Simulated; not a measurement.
Records of electronic-structure calculations.

```
! title: Gap series from Co(0001) / 4.75 Å vacuum / Co(0001)
! method: plane-wave DFT, PBE, PAW files, collinear spin; density and current solved under bias between two reservoirs (Landauer), atoms on ideal sites; PAW set soft_1
! program: unnamed code
! settings of one run: cutoff 420 eV, 9×9×1 k-mesh, Fermi-Dirac occupations, smearing width 0.1 eV, left face Co(0001), right face Co(0001), gap 4.75 A, plane to plane, PAW set soft 1, starting moments on Co, summing to 48 μB
! cost: 3 runs, 60 min in all on 4 threads of Arm Neoverse V1, shared host (the runs of this entry)
! notes: The run is spin-polarised, with a total moment of 38.44 μB a cell (absolute 42.69). The program’s warnings: xc potential rough in thin density. One magnetic start was tried, and the two spins conduct in parallel without mixing.
! I/V at 0.6 V, gap 3.25 Å: 0.2802 G0 per cell
! I/V at 0.6 V, gap 4.75 Å: 0.06432 G0 per cell
! I/V at 0.6 V, gap 6.5 Å: 0.002585 G0 per cell
! decay constant β over all gaps: 1.45 Å⁻¹
! decay constant β between the two widest gaps: 1.84 Å⁻¹
! apparent barrier ħ²β²/8m from the widest gaps: 3.21 eV
CELL_PARAMETERS angstrom
2.50540 0.00000 0.00000
-1.25270 2.16974 0.00000
0.00000 0.00000 63.73230
ATOMIC_POSITIONS crystal
Co 0.33333 0.66667 0.10983
Co 0.66667 0.33333 0.14192
Co 0.33333 0.66667 0.17400
Co 0.66667 0.33333 0.20608
Co 0.33333 0.66667 0.23816
Co 0.66667 0.33333 0.27024
Co 0.33333 0.66667 0.30233
Co 0.66667 0.33333 0.33441
Co 0.33333 0.66667 0.36649
Co 0.66667 0.33333 0.39857
Co 0.33333 0.66667 0.43065
Co 0.66667 0.33333 0.46273
Co 0.66667 0.33333 0.53727
Co 0.33333 0.66667 0.56935
Co 0.66667 0.33333 0.60143
Co 0.33333 0.66667 0.63351
Co 0.66667 0.33333 0.66559
Co 0.33333 0.66667 0.69767
Co 0.66667 0.33333 0.72976
Co 0.33333 0.66667 0.76184
Co 0.66667 0.33333 0.79392
Co 0.33333 0.66667 0.82600
Co 0.66667 0.33333 0.85808
Co 0.33333 0.66667 0.89017
```

[Logs are printed without paths, hosts, clocks, repeated set-up lines and the standing remarks that a program may print on its own settings, such as how far it seeks lower states.]

[Hosts, paths, dates, database ids (printed as entryN), source tags and the programs' standing remarks are cut or masked in the printed files.]
